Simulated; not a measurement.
# 3-layer 2H-GdCl2 (2H stacking) in a perpendicular field

Aim: how the 3-layer 2H-GdCl2 (2H stacking) screens a field along its normal, and what the field does to its bands. A positive field points along +c.

Method: plane-wave DFT, PBE-D4, built-in PAW.

Report form: the programs' logs are mostly left out.

## Step 1: The structure

The cell holds 9 atoms: 6 Cl and 3 Gd. Cell: a = 3.818 Å, b = 3.818 Å, c = 66.023 Å, α = 90.0°, β = 90.0°, γ = 120.0°. Regions: layer 1: 2H-GdCl2, 3 atoms (2 Cl and 1 Gd); layer 2: 2H-GdCl2, 3 atoms (2 Cl and 1 Gd); layer 3: 2H-GdCl2, 3 atoms (2 Cl and 1 Gd). Vacuum lies along c.

## Step 2: Relaxing the slab

The starting cell is a guess, so the in-plane lattice and the atoms are relaxed first, with the slab cut off from its images along the normal.

The input, input.yaml:

```yaml
crystal:
  lattice:
    - [3.818496, 0.0, 0.0]
    - [-1.909248, 3.3069145402, 0.0]
    - [0.0, 0.0, 66.0228443239]
  atoms:
    - { symbol: Cl, position: [0.3333333333, 0.6666666667, 0.3672971113] }
    - { symbol: Gd, position: [0.0, 0.0, 0.3958802592], spin: 7.0 }
    - { symbol: Cl, position: [0.3333333333, 0.6666666667, 0.424463407] }
    - { symbol: Cl, position: [0.0, 0.0, 0.4714168521] }
    - { symbol: Gd, position: [0.3333333333, 0.6666666667, 0.5], spin: 7.0 }
    - { symbol: Cl, position: [0.0, 0.0, 0.5285831479] }
    - { symbol: Cl, position: [0.3333333333, 0.6666666667, 0.575536593] }
    - { symbol: Gd, position: [0.0, 0.0, 0.6041197408], spin: 7.0 }
    - { symbol: Cl, position: [0.3333333333, 0.6666666667, 0.6327028887] }
  periodic: [true, true, false]
magnetization:
  spin_polarized: true
kpoints:
  mp_grid: { grid: [12, 12, 1] }
hamiltonian:
  xc: pbe
  dispersion: d4
scf:
  occupations: { method: fermi_dirac, width: 0.05 }
  convergence: { dr2_threshold: 1.0e-09 }
relax:
  f_tol: 0.004
  max_steps: 90
  cell: {}
output:
  write_potential: true
  write_density: true
  volumetric_format: npy
```

Run with:

```console
$ dft run input.yaml --threads 4 --pin off --max-ram 12288MiB --backend cpu --events-out ev --progress --plain --runs-dir out
```

Elapsed: 6.7 min, on 4 threads of Intel Xeon Platinum 8559C (Emerald Rapids), shared host; peak memory 2.6 GiB; 26 min of CPU time.

Step by step:

```
step  energy less that of the first step (eV)  largest force component (eV/Å)  volume (Å³)
   1                                   0.0000                          0.9502       833.70
   2                                  -0.5148                          0.1818       825.88
   3                                  -0.5534                          0.0286       815.24
   4                                  -0.5648                          0.0471       809.69
   5                                  -0.5664                          0.0131       812.61
   6                                  -0.5667                          0.0020       814.99
  7*                                  -0.5662                          0.0020       814.99
```

Relaxation steps marked * repeat the geometry before them on a plane-wave basis chosen anew for their cell, so energy and pressure can jump there.

The run keeps the 12 symmetry operations that it works with, so distortions that break them were not tested.

```
cell as run  before  after  change
      a (Å)   3.818  3.775  -1.1 %
      b (Å)   3.818  3.775  -1.1 %
```

The atoms that moved most (Å, along periodic axes as changes of fractional coordinates times the final cell, across vacuum about the mean position):

```
atom     dx     dy      dz  length
 Cl1  0.000  0.000   0.565   0.565
 Cl9  0.000  0.000  -0.565   0.565
 Gd2  0.000  0.000   0.404   0.404
 Gd8  0.000  0.000  -0.404   0.404
 Cl3  0.000  0.000   0.238   0.238
 Cl7  0.000  0.000  -0.238   0.238
 Cl4  0.000  0.000   0.166   0.166
 Cl6  0.000  0.000  -0.166   0.166
```

The relaxed structure:

```cif
data_structure
_symmetry_space_group_name_H-M 'P 1'
_symmetry_Int_Tables_number 1
_cell_length_a 3.7754
_cell_length_b 3.7754
_cell_length_c 66.0228
_cell_angle_alpha 90.000
_cell_angle_beta 90.000
_cell_angle_gamma 120.000
_cell_volume 814.99
loop_
_atom_site_label
_atom_site_type_symbol
_atom_site_fract_x
_atom_site_fract_y
_atom_site_fract_z
_atom_site_occupancy
Cl1 Cl 0.33333 0.66667 0.37586 1
Gd2 Gd 0.00000 0.00000 0.40200 1
Cl3 Cl 0.33333 0.66667 0.42807 1
Cl4 Cl 0.00000 0.00000 0.47394 1
Gd5 Gd 0.33333 0.66667 0.50000 1
Cl6 Cl 0.00000 0.00000 0.52606 1
Cl7 Cl 0.33333 0.66667 0.57193 1
Gd8 Gd 0.00000 0.00000 0.59800 1
Cl9 Cl 0.33333 0.66667 0.62414 1
```

This step gave:

* energy at zero smearing: -34493.9143 eV
* total moment: 23.32 μB

Site moment by atom:

```
atom  site moment (μB)
 Cl1              0.01
 Gd2              7.11
 Cl3              0.01
 Cl4              0.01
 Gd5              7.11
 Cl6              0.01
 Cl7              0.01
 Gd8              7.11
 Cl9              0.01
```

The lattice constant a goes from 3.818 to 3.775 Å.

## Step 3: Single point, field 0

A sawtooth potential applies the field, turning back in the middle of the vacuum. With the dipole correction the typed value is the field outside the slab. The induced dipole is small, so the SCF threshold is tight.

The cell differs from the one that the last finished run ended in (c 66.023 → 34.392 Å).

The input, input.yaml:

```yaml
crystal:
  lattice:
    - [3.7754081932, 0.0, 0.0]
    - [-1.8877040966, 3.269599405, 0.0]
    - [0.0, 0.0, 34.3924036577]
  atoms:
    - { symbol: Cl, position: [0.3333333333, 0.6666666667, 0.2616856934], spin: 0.01 }
    - { symbol: Gd, position: [0.0, 0.0, 0.3118788728], spin: 7.11 }
    - { symbol: Cl, position: [0.3333333333, 0.6666666667, 0.3619111244], spin: 0.01 }
    - { symbol: Cl, position: [0.0, 0.0, 0.4499697028], spin: 0.01 }
    - { symbol: Gd, position: [0.3333333333, 0.6666666667, 0.5], spin: 7.11 }
    - { symbol: Cl, position: [0.0, 0.0, 0.5500302972], spin: 0.01 }
    - { symbol: Cl, position: [0.3333333333, 0.6666666667, 0.6380888756], spin: 0.01 }
    - { symbol: Gd, position: [0.0, 0.0, 0.6881211272], spin: 7.11 }
    - { symbol: Cl, position: [0.3333333333, 0.6666666667, 0.7383143066], spin: 0.01 }
magnetization:
  spin_polarized: true
kpoints:
  mp_grid: { grid: [12, 12, 1] }
  band_path:
    path: [[0, 0, 0], [0.5, 0, 0], [0.33333333, 0.33333333, 0], [0, 0, 0]]
    npoints: 16
hamiltonian:
  xc: pbe
  dispersion: d4
scf:
  occupations: { method: fermi_dirac, width: 0.02585 }
  convergence: { dr2_threshold: 1.0e-10 }
efield:
  axis: 3
  dipole_correction: true
  ramp_position: 0.97
  ramp_width: 0.06
  amplitude: 0
output:
  dos: { projected: true, e_range: [-6, 5] }
  bader: true
  write_potential: true
  write_density: true
  volumetric_format: npy
  elf: true
```

Elapsed: 63 s, on 4 threads; peak memory 1.9 GiB; 4.1 min of CPU time.

Numbers from this step:

```
energy at zero smearing   : -34493.9095 eV
total moment              : 23.41 μB
work function, upper face : 4.304 eV
dipole along the normal   : 6.25e-7 e·Å
```

Running mean over a fixed 2.7 Å (it still follows the layers) of the planar mean; the ramp of the sawtooth is left out. Table of electron's electrostatic potential energy less the Fermi level by z:

```
z (Å)  electron's electrostatic potential energy less the Fermi level (eV)
    4                                                                 4.30
    5                                                                 4.30
    6                                                                 4.29
    7                                                                 3.83
    8                                                                0.471
    9                                                                -3.32
   10                                                                -7.78
   11                                                                -7.72
   12                                                                -5.84
   13                                                                -1.14
   14                                                                0.608
   15                                                                -1.37
   16                                                                -6.24
   17                                                                -7.67
   18                                                                -7.68
   19                                                                -2.96
   20                                                                0.174
   21                                                               -0.121
   22                                                                -3.67
   23                                                                -7.86
   24                                                                -7.76
   25                                                                -5.49
   26                                                               -0.832
   27                                                                 2.81
   28                                                                 4.25
   29                                                                 4.30
   30                                                                 4.30
   31                                                                 4.30
```

The density of states has structure finer than the step of the table below, so its rows give means over 0.2 eV, whole bins alone (the curve runs from -6 to 1.99 eV). Peaks (eV: height): total -5.23: 63.0, -5.06: 90.6, -4.95: 88.4, -4.46: 44.5, 0.12: 172, 0.18: 122, 0.26: 132; up -5.86: 20.8, -5.31: 40.6, -5.23: 55.4, -5.06: 83.7, -4.95: 82.2, -4.79: 19.6, -4.26: 19.9; down -4.46: 32.6, 0.12: 171, 0.18: 121, 0.26: 131.

Density of states against energy, zero at the Fermi level; means over each step; values in states/eV a cell:

```
energy (eV)   total      up    down
       -5.8    16.5    8.32    8.21
       -5.6    20.6    12.2    8.38
       -5.4    29.5    21.1    8.34
       -5.2    39.1    31.4    7.68
       -5.0    54.0    46.4    7.66
       -4.8    24.3    13.4    10.8
       -4.6    20.1    9.55    10.5
       -4.4    31.0    14.2    16.7
       -4.2    16.9    13.6    3.30
       -4.0    2.66    1.83   0.830
       -3.8   0.249   0.249       0
       -3.6       0       0       0
       -3.4       0       0       0
       -3.2       0       0       0
       -3.0       0       0       0
       -2.8       0       0       0
       -2.6       0       0       0
       -2.4       0       0       0
       -2.2       0       0       0
       -2.0       0       0       0
       -1.8       0       0       0
       -1.6       0       0       0
       -1.4       0       0       0
       -1.2       0       0       0
       -1.0       0       0       0
       -0.8       0       0       0
       -0.6    1.57    1.57       0
       -0.4    6.89    6.89       0
       -0.2    3.91    3.91       0
        0.0    20.2    2.25    18.0
        0.2     103   0.545     103
        0.4    5.26  0.0334    5.23
        0.6       0       0       0
        0.8  0.0512       0  0.0512
        1.0    1.78       0    1.78
        1.2    4.55       0    4.55
        1.4    4.90       0    4.90
        1.6    3.39   0.634    2.76
        1.8    3.57    2.83   0.744
```

Projected DOS per atom over height of the atomic layer and energy from the Fermi level. Layers: Cl Gd Cl Cl Gd Cl Cl Gd Cl from below.

Ten even steps from '_' (0.0 states/eV) to '@' (13.2 states/eV), each cell a mean:
```
__________________
__________________
__________________
__________________
__**____**____**__
__%%____%%____%%__
__..____..____..__
__________________
__________________
__________________
__________________
__________________
__________________
__________________
__________________
__________________
__________________
::..::::..::::..::
..................
..@@....@@....@@..
::::....::....::::
..__....__....__..
```
Columns: height of the atomic layer (Å) from 9 to 25.4 (not evenly spaced); rows upwards: energy from the Fermi level (eV) from -5.96 to 1.96.

Projected DOS per atom, spin up over height of the atomic layer and energy from the Fermi level. Layers: Cl Gd Cl Cl Gd Cl Cl Gd Cl from below.

Ten even steps from '0' (0.0 states/eV) to '9' (12.9 states/eV), each cell a mean:
```
000000000
000000000
000000000
000000000
000000000
000000000
010010010
000000000
000000000
000000000
000000000
000000000
000000000
000000000
000000000
000000000
000000000
111111111
010010010
090090090
120121021
000000000
```
Columns: height of the atomic layer (Å) from 9 to 25.4 (not evenly spaced); rows upwards: energy from the Fermi level (eV) from -5.96 to 1.96.

Projected DOS per atom, spin down over height of the atomic layer and energy from the Fermi level. Layers: Cl Gd Cl Cl Gd Cl Cl Gd Cl from below.

Ten even steps from '0' (0.0 states/eV) to '9' (10.0 states/eV), each cell a mean:
```
000000000
010010010
000000000
000000000
080080080
090090090
000000000
000000000
000000000
000000000
000000000
000000000
000000000
000000000
000000000
000000000
000000000
101101101
101101101
101101101
100000001
101101101
```
Columns: height of the atomic layer (Å) from 9 to 25.4 (not evenly spaced); rows upwards: energy from the Fermi level (eV) from -5.96 to 1.96.

Deep bands are left out, so band numbers here count from the lowest band kept and differ from the log's. The electronic bands at the labelled points (eV, zero at the Fermi level; # counts the bands kept):

```
  point  up #17  up #18  up #19  up #20  down #16  down #17  down #18  down #19
      Γ    0.09    0.25    0.39    1.58     -0.03     -0.03     -0.03      0.17
halfway   -0.39   -0.32   -0.26    2.12      0.06      0.07      0.07      0.14
      M   -0.63   -0.54   -0.46    2.64      0.08      0.08      0.08      0.13
halfway   -0.33   -0.27   -0.22    2.79      0.08      0.08      0.08      0.12
      K    0.07    0.08    0.10    2.35      0.09      0.09      0.09      0.11
halfway   -0.39   -0.34   -0.30    1.94      0.08      0.09      0.09      0.11
      Γ    0.09    0.25    0.39    1.58     -0.03     -0.03     -0.03      0.17
```

Spin density in the ca plane at fractional y = 0.667, with atoms of Cl and Gd within 0.2 Å of it.

Ten even steps from '0' (0 e/Å³) to '9' (12 e/Å³), each cell a mean:
```
00000000000000000000000000000000000000000000
00000000000000000000000000000000000000000000
00000000000000000000000000000000000000000000
00000000000000000000000000000000000000000000
00000000000000000000000000000000000000000010
00000000000000000000000000000000000000000264
00000000000000000000000000000000000000000496
00000000000000000000000000000000000000000243
00000000000000000000000000000000000000000000
00000000000000000000000000000000000000000000
```
Columns run along c (16.0 Å, from fractional 0.05 to 0.52 of the cell), rows up along a (3.8 Å). Atoms in or near the plane, at fractional coordinates: Cl at (0.26, 0.33), Cl at (0.36, 0.33), Gd at (0.50, 0.33).

Electrostatic potential energy in the ca plane at fractional y = 0.667, with atoms of Cl and Gd within 0.2 Å of it. With pseudopotentials it is smooth inside the atoms' cores, unlike the true potential.

Ten even steps from '0' (-46 eV) to '9' (7 eV), each cell a mean:
```
99999999999999999999998777889999999999999888
99999999999999999999998766789999999998899999
99999999999999999999998777889999999999999888
99999999999999999998888888888899999999988766
99999999999999999974468988885458999999986322
99999999999999999830027999861015999999873000
99999999999999999720017999840004899999862000
99999999999999999840037999861016999999873100
99999999999999999986578888886568999999986423
99999999999999999999998888889999999999988777
```
Columns run along c (16.0 Å, from fractional 0.05 to 0.52 of the cell; values clipped at the 3rd and 97th percentile), rows up along a (3.8 Å). Atoms in or near the plane, at fractional coordinates: Cl at (0.26, 0.33), Cl at (0.36, 0.33), Gd at (0.50, 0.33).

ELF in the ca plane at fractional y = 0.667, with atoms of Cl and Gd within 0.2 Å of it. It is the smooth field of the valence electrons, not physical close to the nuclei.

Values, 6 rows by 16 columns, each cell a mean:
```
0.00 0.00 0.00 0.00 0.00 0.01 0.08 0.12 0.22 0.24 0.11 0.07 0.20 0.72 0.47 0.14
0.00 0.00 0.00 0.00 0.00 0.03 0.22 0.29 0.18 0.19 0.27 0.19 0.16 0.67 0.39 0.15
0.00 0.00 0.00 0.00 0.01 0.22 0.74 0.81 0.29 0.26 0.80 0.71 0.07 0.26 0.23 0.62
0.00 0.00 0.00 0.00 0.02 0.36 0.85 0.63 0.50 0.46 0.64 0.84 0.17 0.03 0.47 0.65
0.00 0.00 0.00 0.00 0.02 0.34 0.84 0.74 0.46 0.42 0.75 0.83 0.14 0.06 0.41 0.75
0.00 0.00 0.00 0.00 0.01 0.15 0.63 0.72 0.21 0.19 0.71 0.58 0.08 0.42 0.22 0.42
```
Columns run along c (16.0 Å, from fractional 0.05 to 0.52 of the cell), rows up along a (3.8 Å). Atoms in or near the plane, at fractional coordinates: Cl at (0.26, 0.33), Cl at (0.36, 0.33), Gd at (0.50, 0.33).

The work function of the upper face is 4.30 eV.

## Step 4: Atoms held, field 0.1 V/Å

input.yaml: that of step 3 with these lines changed.

```diff
@@ -31,8 +31,6 @@
   dipole_correction: true
-  ramp_position: 0.97
-  ramp_width: 0.06
-  amplitude: 0
+  ramp_position: 0.9628
+  ramp_width: 0.0744
+  amplitude: 0.1
 output:
-  dos: { projected: true, e_range: [-6, 5] }
-  bader: true
   write_potential: true
@@ -40,2 +38 @@
   volumetric_format: npy
-  elf: true
```

It took 54 s on 4 threads; peak memory 1.9 GiB; 3.5 min of CPU time.

The dipole is 0.119 e·Å.

## Step 5: Atoms held, field -0.1 V/Å

input.yaml: that of step 4 with these lines changed.

```diff
@@ -33,3 +33,3 @@
   ramp_width: 0.0744
-  amplitude: 0.1
+  amplitude: -0.1
 output:
```

It took 58 s on 4 threads; peak memory 1.9 GiB.

The dipole is -0.119 e·Å.

## Step 6: Atoms held, field 0.5 V/Å

input.yaml: that of step 5 with these lines changed.

```diff
@@ -31,5 +31,5 @@
   dipole_correction: true
-  ramp_position: 0.9628
-  ramp_width: 0.0744
-  amplitude: -0.1
+  ramp_position: 0.9153
+  ramp_width: 0.1694
+  amplitude: 0.5
 output:
```

It took 62 s on 4 threads; peak memory 1.9 GiB; 4 min of CPU time.

The dipole is 0.595 e·Å.

## Step 7: Atoms held, field -0.3 V/Å

input.yaml: that of step 6 with these lines changed.

```diff
@@ -31,6 +31,8 @@
   dipole_correction: true
-  ramp_position: 0.9153
-  ramp_width: 0.1694
-  amplitude: 0.5
+  ramp_position: 0.9607
+  ramp_width: 0.0786
+  amplitude: -0.3
 output:
+  dos: { projected: true, e_range: [-6, 5] }
+  bader: true
   write_potential: true
@@ -38 +40,2 @@
   volumetric_format: npy
+  elf: true
```

Wall time 73 s (4 threads); peak memory 1.9 GiB; 4.6 min of CPU time.

The dipole is -0.357 e·Å.

[end of part 1 of 2]

[Logs are printed without paths, hosts, clocks, repeated set-up lines and the standing remarks that a program may print on its own settings, such as how far it seeks lower states.]

[Hosts, paths, dates, database ids (printed as entryN), source tags and the programs' standing remarks are cut or masked in the printed files.]

[Maps of the electrostatic potential energy from the program leave out the sawtooth potential of an applied field or a dipole correction, so their vacuum need not be flat; planar profiles and work functions include it.]
